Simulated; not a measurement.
Computed results, one entry a study.

```
The perfect Pt wire along [110], 9 atoms a period
1.0
    14.74000    0.00000    0.00000
     0.00000   12.41400    0.00000
     0.00000    0.00000    2.65149
Pt
9
Direct
  0.27175 0.50002 0.00000
  0.50000 0.75312 0.00000
  0.50000 0.50002 0.00000
  0.72825 0.50002 0.00000
  0.37673 0.36165 0.50000
  0.37673 0.63838 0.50000
  0.62327 0.36165 0.50000
  0.62327 0.63838 0.50000
  0.50000 0.24691 0.00000
# method: DFT PBE, plane waves, PAW; relaxation of a wire's period; PAW set soft_1 (and 1 further level or step)
# program: unnamed code
# settings of one run: cutoff 420 eV, 1×1×29 k-mesh, Fermi-Dirac occupations, smearing width 0.05 eV, PAW set soft 1
# cost: 2 runs, 4.1 min in all on 4 threads of Arm Neoverse V1, shared host (the runs of this entry)
# notes: Values taken over the cell’s volume include its vacuum. Spin-orbit coupling is left out. Spin-orbit coupling is left out, which matters for the bands of heavy atoms.
# cell length, PBE: 2.651 Å
# ballistic conductance by band crossings, a lower bound, PBE: 13 G₀
```

[Logs are printed without paths, hosts, clocks, repeated set-up lines and the standing remarks that a program may print on its own settings, such as how far it seeks lower states.]

[Hosts, paths, dates, database ids (printed as entryN), source tags and the programs' standing remarks are cut or masked in the printed files.]
